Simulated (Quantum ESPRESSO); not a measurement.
# Al(100) under a row of overlayers, part 7 of 8

Wanted: work-function changes of Al(100) along a row of adsorbates.

Quantum ESPRESSO 7.5; plane-wave DFT, PBE, GBRV ultrasoft pseudopotentials.

So far. Step 9 (Self-consistent run, O overlayer): Inside the slab this potential holds the local part of the pseudopotentials, which can be repulsive at the nuclei; only its value in the vacuum has a meaning of its own. Step 10 (Projections on atomic orbitals, O overlayer): The atomic orbitals miss 1.3 % of the occupied states; for empty states the projections can miss much more.

## (11) Relaxing the ions, Cl overlayer

System of this step: Al(100), 5 layers, one monolayer of Cl on hollow sites. The cell holds 6 atoms: 5 Al and 1 Cl. Cell: a = 2.864 Å, b = 2.864 Å, c = 27.100 Å, α = 90.0°, β = 90.0°, γ = 90.0°. It derives from Al. Vacuum lies along c.

Contents of Cl.relax.in:

```
&control
  prefix = 'Cl.relax'
  outdir = './out'
  pseudo_dir = './pseudo'
  nstep = 40
  forc_conv_thr = 0.001
  calculation = 'relax'
/
&system
  ibrav = 0
  nat = 6
  ntyp = 2
  ecutwfc = 40
  ecutrho = 200
  occupations = 'smearing'
  smearing = 'mv'
  degauss = 0.02
/
&electrons
  conv_thr = 1e-07
  mixing_beta = 0.4
  electron_maxstep = 120
  mixing_mode = 'local-TF'
/
&ions
/
ATOMIC_SPECIES
  Al  26.9815  al_pbe_v1.uspp.F.UPF
  Cl  35.4500  cl_pbe_v1.4.uspp.F.UPF
CELL_PARAMETERS angstrom
  2.86378246380552 0.00000000000000 0.00000000000000
  0.00000000000000 2.86378246380552 0.00000000000000
  0.00000000000000 0.00000000000000 27.10000000000000
ATOMIC_POSITIONS crystal
  Al  0.000000000000 0.000000000000 0.306273062731 0 0 0
  Al  0.500000000000 0.500000000000 0.380996309963 0 0 0
  Al  0.000000000000 0.000000000000 0.455719557196 0 0 0
  Al  0.500000000000 0.500000000000 0.530442804428
  Al  0.000000000000 0.000000000000 0.605166051661
  Cl  0.500000000000 0.500000000000 0.639629396203
K_POINTS automatic
  8 8 1 0 0 0
```

On the command line:

```
> OMP_NUM_THREADS=1 mpirun -n 2 pw.x -nk 2 -in Cl.relax.in > Cl.relax.out
```

The log of the run:

```text
[banner, memory and clock lines left out]
Program PWSCF v.7.5 starts
[...]
Message from routine setup:
[...]
number of electrons       =        22.00
     number of Kohn-Sham states=           15
     kinetic-energy cutoff     =      40.0000  Ry
     charge density cutoff     =     200.0000  Ry
[...]
number of k points=    15  Marzari-Vanderbilt smearing, width (Ry)=  0.0200
[...]
Dense  grid:    71623 G-vectors     FFT dimensions: (  25,  25, 240)
[...]
negative rho (up, down):  1.287E-02 0.000E+00
     Starting wfcs are   24 randomized atomic wfcs
[...]
negative rho (up, down):  1.279E-02 0.000E+00
[...]
estimated scf accuracy    <       1.25593675 Ry
[...]
negative rho (up, down):  1.759E-02 0.000E+00
[...]
estimated scf accuracy    <       0.88818862 Ry
[...]
negative rho (up, down):  1.258E-02 0.000E+00
[...]
estimated scf accuracy    <       0.05209830 Ry
[...]
negative rho (up, down):  1.259E-02 0.000E+00
[...]
estimated scf accuracy    <       0.03935599 Ry
[...]
negative rho (up, down):  1.264E-02 0.000E+00
[...]
estimated scf accuracy    <       0.01836088 Ry
[...]
negative rho (up, down):  1.293E-02 0.000E+00
[...]
estimated scf accuracy    <       0.00798879 Ry
[...]
negative rho (up, down):  1.290E-02 0.000E+00
[...]
estimated scf accuracy    <       0.00279681 Ry
[...]
negative rho (up, down):  1.642E-02 0.000E+00
[...]
estimated scf accuracy    <       0.00258811 Ry
[...]
negative rho (up, down):  1.724E-02 0.000E+00
[...]
estimated scf accuracy    <       0.00270046 Ry
[...]
negative rho (up, down):  1.807E-02 0.000E+00
[...]
estimated scf accuracy    <       0.00111503 Ry
[...]
negative rho (up, down):  1.736E-02 0.000E+00
[...]
estimated scf accuracy    <       0.00030072 Ry
[...]
negative rho (up, down):  1.390E-02 0.000E+00
[...]
estimated scf accuracy    <       0.00012870 Ry
[...]
negative rho (up, down):  1.371E-02 0.000E+00
[...]
estimated scf accuracy    <       0.00006530 Ry
[...]
negative rho (up, down):  1.305E-02 0.000E+00
[...]
estimated scf accuracy    <       0.00001111 Ry
[...]
negative rho (up, down):  1.289E-02 0.000E+00
[...]
estimated scf accuracy    <       0.00000214 Ry
[...]
negative rho (up, down):  1.279E-02 0.000E+00
[...]
estimated scf accuracy    <       0.00000048 Ry
[...]
negative rho (up, down):  1.279E-02 0.000E+00
[...]
estimated scf accuracy    <       0.00000023 Ry
[...]
negative rho (up, down):  1.275E-02 0.000E+00
[...]
the Fermi energy is     1.9255 ev
!    total energy              =     -66.70167240 Ry
     estimated scf accuracy    <       0.00000004 Ry
     smearing contrib. (-TS)   =       0.00011020 Ry
     internal energy E=F+TS    =     -66.70178260 Ry
[...]
one-electron contribution =    -591.21486112 Ry
     hartree contribution      =     301.28030417 Ry
     xc contribution           =     -31.14727963 Ry
     ewald contribution        =     254.38005398 Ry
     convergence has been achieved in  18 iterations
     negative rho (up, down):  1.275E-02 0.000E+00
[...]
Total force =     0.272459     Total SCF correction =     0.000477
[...]
negative rho (up, down):  1.344E-02 0.000E+00
[...]
negative rho (up, down):  1.359E-02 0.000E+00
[...]
estimated scf accuracy    <       0.00836589 Ry
[...]
negative rho (up, down):  1.393E-02 0.000E+00
[...]
estimated scf accuracy    <       0.00383445 Ry
[...]
negative rho (up, down):  1.376E-02 0.000E+00
[...]
estimated scf accuracy    <       0.00014984 Ry
[...]
negative rho (up, down):  1.378E-02 0.000E+00
[...]
estimated scf accuracy    <       0.00006074 Ry
[...]
negative rho (up, down):  1.375E-02 0.000E+00
[...]
estimated scf accuracy    <       0.00001671 Ry
[...]
negative rho (up, down):  1.368E-02 0.000E+00
[...]
estimated scf accuracy    <       0.00000203 Ry
[...]
negative rho (up, down):  1.342E-02 0.000E+00
[...]
estimated scf accuracy    <       0.00000114 Ry
[...]
negative rho (up, down):  1.342E-02 0.000E+00
[...]
estimated scf accuracy    <       0.00000076 Ry
[...]
negative rho (up, down):  1.339E-02 0.000E+00
[...]
estimated scf accuracy    <       0.00000017 Ry
[...]
negative rho (up, down):  1.336E-02 0.000E+00
[...]
estimated scf accuracy    <       0.00000012 Ry
[...]
negative rho (up, down):  1.336E-02 0.000E+00
[...]
the Fermi energy is     1.8203 ev
!    total energy              =     -66.76704162 Ry
     estimated scf accuracy    <       0.00000001 Ry
     smearing contrib. (-TS)   =      -0.00038863 Ry
     internal energy E=F+TS    =     -66.76665300 Ry
[...]
one-electron contribution =    -582.24915239 Ry
     hartree contribution      =     296.86259792 Ry
     xc contribution           =     -31.08747228 Ry
     ewald contribution        =     249.70737375 Ry
     convergence has been achieved in  11 iterations
     negative rho (up, down):  1.336E-02 0.000E+00
[...]
Total force =     0.207409     Total SCF correction =     0.000069
[...]
negative rho (up, down):  1.420E-02 0.000E+00
[...]
negative rho (up, down):  1.436E-02 0.000E+00
[...]
estimated scf accuracy    <       0.07949050 Ry
[...]
negative rho (up, down):  1.572E-02 0.000E+00
[...]
estimated scf accuracy    <       0.04757623 Ry
[...]
negative rho (up, down):  1.563E-02 0.000E+00
[...]
estimated scf accuracy    <       0.00135055 Ry
[...]
negative rho (up, down):  1.591E-02 0.000E+00
[...]
estimated scf accuracy    <       0.00082715 Ry
[...]
negative rho (up, down):  1.574E-02 0.000E+00
[...]
estimated scf accuracy    <       0.00011138 Ry
[...]
negative rho (up, down):  1.525E-02 0.000E+00
[...]
estimated scf accuracy    <       0.00006139 Ry
[...]
negative rho (up, down):  1.460E-02 0.000E+00
[...]
estimated scf accuracy    <       0.00003990 Ry
[...]
negative rho (up, down):  1.427E-02 0.000E+00
[...]
estimated scf accuracy    <       0.00000579 Ry
[...]
negative rho (up, down):  1.408E-02 0.000E+00
[...]
estimated scf accuracy    <       0.00000270 Ry
[...]
negative rho (up, down):  1.391E-02 0.000E+00
[...]
estimated scf accuracy    <       0.00000087 Ry
[...]
negative rho (up, down):  1.384E-02 0.000E+00
[...]
estimated scf accuracy    <       0.00000020 Ry
[...]
negative rho (up, down):  1.385E-02 0.000E+00
[...]
the Fermi energy is     1.2069 ev
!    total energy              =     -66.82972661 Ry
     estimated scf accuracy    <          8.1E-10 Ry
     smearing contrib. (-TS)   =      -0.00076075 Ry
     internal energy E=F+TS    =     -66.82896586 Ry
[...]
one-electron contribution =    -551.19770187 Ry
     hartree contribution      =     281.50282294 Ry
     xc contribution           =     -30.94717214 Ry
     ewald contribution        =     233.81308521 Ry
     convergence has been achieved in  12 iterations
     negative rho (up, down):  1.418E-02 0.000E+00
[...]
Total force =     0.008748     Total SCF correction =     0.000042
[...]
negative rho (up, down):  1.421E-02 0.000E+00
[...]
negative rho (up, down):  1.420E-02 0.000E+00
[...]
estimated scf accuracy    <       0.00018483 Ry
[...]
negative rho (up, down):  1.417E-02 0.000E+00
[...]
estimated scf accuracy    <       0.00010721 Ry
[...]
negative rho (up, down):  1.417E-02 0.000E+00
[...]
estimated scf accuracy    <       0.00000663 Ry
[...]
negative rho (up, down):  1.421E-02 0.000E+00
[...]
estimated scf accuracy    <       0.00000493 Ry
[...]
negative rho (up, down):  1.420E-02 0.000E+00
[...]
estimated scf accuracy    <       0.00000382 Ry
[...]
negative rho (up, down):  1.419E-02 0.000E+00
[...]
estimated scf accuracy    <       0.00000062 Ry
[...]
negative rho (up, down):  1.419E-02 0.000E+00
[...]
estimated scf accuracy    <       0.00000018 Ry
[...]
negative rho (up, down):  1.420E-02 0.000E+00
[...]
estimated scf accuracy    <       0.00000002 Ry
[...]
negative rho (up, down):  1.421E-02 0.000E+00
[...]
estimated scf accuracy    <          7.1E-09 Ry
[...]
negative rho (up, down):  1.421E-02 0.000E+00
[...]
the Fermi energy is     1.2265 ev
!    total energy              =     -66.82985152 Ry
     estimated scf accuracy    <          2.5E-09 Ry
     smearing contrib. (-TS)   =      -0.00074127 Ry
     internal energy E=F+TS    =     -66.82911025 Ry
[...]
one-electron contribution =    -550.83290935 Ry
     hartree contribution      =     281.31888798 Ry
     xc contribution           =     -30.94653286 Ry
     ewald contribution        =     233.63144398 Ry
     convergence has been achieved in  10 iterations
     negative rho (up, down):  1.421E-02 0.000E+00
[...]
Total force =     0.008206     Total SCF correction =     0.000073
[...]
negative rho (up, down):  1.426E-02 0.000E+00
[...]
negative rho (up, down):  1.424E-02 0.000E+00
[...]
estimated scf accuracy    <       0.00013831 Ry
[...]
negative rho (up, down):  1.421E-02 0.000E+00
[...]
estimated scf accuracy    <       0.00008002 Ry
[...]
negative rho (up, down):  1.420E-02 0.000E+00
[...]
estimated scf accuracy    <       0.00000799 Ry
[...]
negative rho (up, down):  1.422E-02 0.000E+00
[...]
estimated scf accuracy    <       0.00000960 Ry
[...]
negative rho (up, down):  1.423E-02 0.000E+00
[...]
estimated scf accuracy    <       0.00000235 Ry
[...]
negative rho (up, down):  1.423E-02 0.000E+00
[...]
estimated scf accuracy    <       0.00000023 Ry
[...]
negative rho (up, down):  1.424E-02 0.000E+00
[...]
estimated scf accuracy    <       0.00000006 Ry
[...]
negative rho (up, down):  1.424E-02 0.000E+00
[...]
estimated scf accuracy    <       0.00000004 Ry
[...]
negative rho (up, down):  1.424E-02 0.000E+00
[...]
estimated scf accuracy    <       0.00000002 Ry
[...]
negative rho (up, down):  1.425E-02 0.000E+00
[...]
estimated scf accuracy    <          4.7E-09 Ry
[...]
negative rho (up, down):  1.425E-02 0.000E+00
[...]
estimated scf accuracy    <          3.6E-09 Ry
[...]
negative rho (up, down):  1.425E-02 0.000E+00
[...]
estimated scf accuracy    <          1.3E-09 Ry
[...]
negative rho (up, down):  1.425E-02 0.000E+00
[...]
the Fermi energy is     1.2453 ev
!    total energy              =     -66.82999449 Ry
     estimated scf accuracy    <          6.7E-11 Ry
     smearing contrib. (-TS)   =      -0.00070146 Ry
     internal energy E=F+TS    =     -66.82929303 Ry
[...]
one-electron contribution =    -550.16767770 Ry
     hartree contribution      =     280.98525008 Ry
     xc contribution           =     -30.94501369 Ry
     ewald contribution        =     233.29814827 Ry
     convergence has been achieved in  13 iterations
     negative rho (up, down):  1.425E-02 0.000E+00
[...]
Total force =     0.009174     Total SCF correction =     0.000008
[...]
negative rho (up, down):  1.418E-02 0.000E+00
[...]
negative rho (up, down):  1.417E-02 0.000E+00
[...]
estimated scf accuracy    <       0.00007863 Ry
[...]
negative rho (up, down):  1.413E-02 0.000E+00
[...]
estimated scf accuracy    <       0.00003962 Ry
[...]
negative rho (up, down):  1.412E-02 0.000E+00
[...]
estimated scf accuracy    <       0.00000397 Ry
[...]
negative rho (up, down):  1.413E-02 0.000E+00
[...]
estimated scf accuracy    <       0.00000695 Ry
[...]
negative rho (up, down):  1.414E-02 0.000E+00
[...]
estimated scf accuracy    <       0.00000147 Ry
[...]
negative rho (up, down):  1.414E-02 0.000E+00
[...]
estimated scf accuracy    <       0.00000007 Ry
[...]
negative rho (up, down):  1.415E-02 0.000E+00
[...]
estimated scf accuracy    <       0.00000002 Ry
[...]
negative rho (up, down):  1.415E-02 0.000E+00
[...]
estimated scf accuracy    <          8.1E-09 Ry
[...]
negative rho (up, down):  1.415E-02 0.000E+00
[...]
estimated scf accuracy    <          2.5E-09 Ry
[...]
negative rho (up, down):  1.416E-02 0.000E+00
[...]
the Fermi energy is     1.2596 ev
!    total energy              =     -66.83017544 Ry
     estimated scf accuracy    <          8.0E-10 Ry
     smearing contrib. (-TS)   =      -0.00065031 Ry
     internal energy E=F+TS    =     -66.82952513 Ry
[...]
one-electron contribution =    -549.00573677 Ry
     hartree contribution      =     280.40476795 Ry
     xc contribution           =     -30.94190561 Ry
     ewald contribution        =     232.71334930 Ry
     convergence has been achieved in  10 iterations
     negative rho (up, down):  1.416E-02 0.000E+00
[...]
Total force =     0.010132     Total SCF correction =     0.000043
[...]
negative rho (up, down):  1.440E-02 0.000E+00
[...]
negative rho (up, down):  1.437E-02 0.000E+00
[...]
estimated scf accuracy    <       0.00018660 Ry
[...]
negative rho (up, down):  1.432E-02 0.000E+00
[...]
estimated scf accuracy    <       0.00008621 Ry
[...]
negative rho (up, down):  1.432E-02 0.000E+00
[...]
estimated scf accuracy    <       0.00000241 Ry
[...]
negative rho (up, down):  1.432E-02 0.000E+00
[...]
estimated scf accuracy    <       0.00000074 Ry
[...]
negative rho (up, down):  1.431E-02 0.000E+00
[...]
estimated scf accuracy    <       0.00000019 Ry
[...]
negative rho (up, down):  1.432E-02 0.000E+00
[...]
estimated scf accuracy    <       0.00000025 Ry
[...]
negative rho (up, down):  1.432E-02 0.000E+00
[...]
estimated scf accuracy    <       0.00000005 Ry
[...]
negative rho (up, down):  1.433E-02 0.000E+00
[...]
estimated scf accuracy    <          6.2E-09 Ry
[...]
negative rho (up, down):  1.433E-02 0.000E+00
[...]
the Fermi energy is     1.2743 ev
!    total energy              =     -66.83046429 Ry
     estimated scf accuracy    <          7.3E-10 Ry
     smearing contrib. (-TS)   =      -0.00057825 Ry
     internal energy E=F+TS    =     -66.82988604 Ry
[...]
one-electron contribution =    -546.67658980 Ry
     hartree contribution      =     279.24265370 Ry
     xc contribution           =     -30.93529907 Ry
     ewald contribution        =     231.53934913 Ry
     convergence has been achieved in   9 iterations
     negative rho (up, down):  1.433E
```

It took 4.8 min on 2 MPI ranks of Intel Xeon Platinum 8375C at 2.90GHz (Ice Lake), shared host; peak memory 0.46 GiB; 9.6 min of CPU time.

Step by step:

```csv
step,energy less that of the first step (eV),largest force (eV/Å)
1,0.0000,5.1999
2,-0.8894,3.9976
3,-1.4864,1.9589
4,-1.6878,0.6763
5,-1.7168,0.4263
6,-1.7289,0.4176
7,-1.7370,0.3564
8,-1.7423,0.1820
9,-1.7440,0.1731
10,-1.7459,0.1906
11,-1.7484,0.1860
12,-1.7523,0.1733
13,-1.7569,0.1456
14,-1.7592,0.0898
15,-1.7597,0.0327
16,-1.7597,0.0021
```

The atoms that moved most (Å):

```csv
atom,dx,dy,dz,length
Cl6,0.000,0.000,0.558,0.558
Al5,0.000,0.000,-0.154,0.154
Al4,0.000,0.000,-0.050,0.050
```

Final coordinates:

```xyz
6
Lattice="2.8638 0.0000 0.0000 0.0000 2.8638 0.0000 0.0000 0.0000 27.1000" Properties=species:S:1:pos:R:3
Al    0.0000    0.0000    8.3000
Al    1.4319    1.4319   10.3250
Al    0.0000    0.0000   12.3500
Al    1.4319    1.4319   14.3253
Al    0.0000    0.0000   16.2458
Cl    1.4319    1.4319   17.8923
```

The relaxation lowers the energy by 293 meV an atom. On the free atoms the largest force ends at 0.002 eV/Å.

Numbers from this step:

| Item | Value |
| --- | --- |
| free energy | -909.2822 eV |
| Fermi energy | 1.264 eV |

(Part 7 of 8 ends here.)

[Logs are printed without paths, hosts, clocks, repeated set-up lines and the standing remarks that a program may print on its own settings, such as how far it seeks lower states.]

[Hosts, paths, dates, database ids (printed as entryN), source tags and the programs' standing remarks are cut or masked in the printed files.]

[Maps of the electrostatic potential energy from the unnamed code leave out the sawtooth potential of an applied field or a dipole correction, so their vacuum need not be flat; planar profiles and work functions include it.]
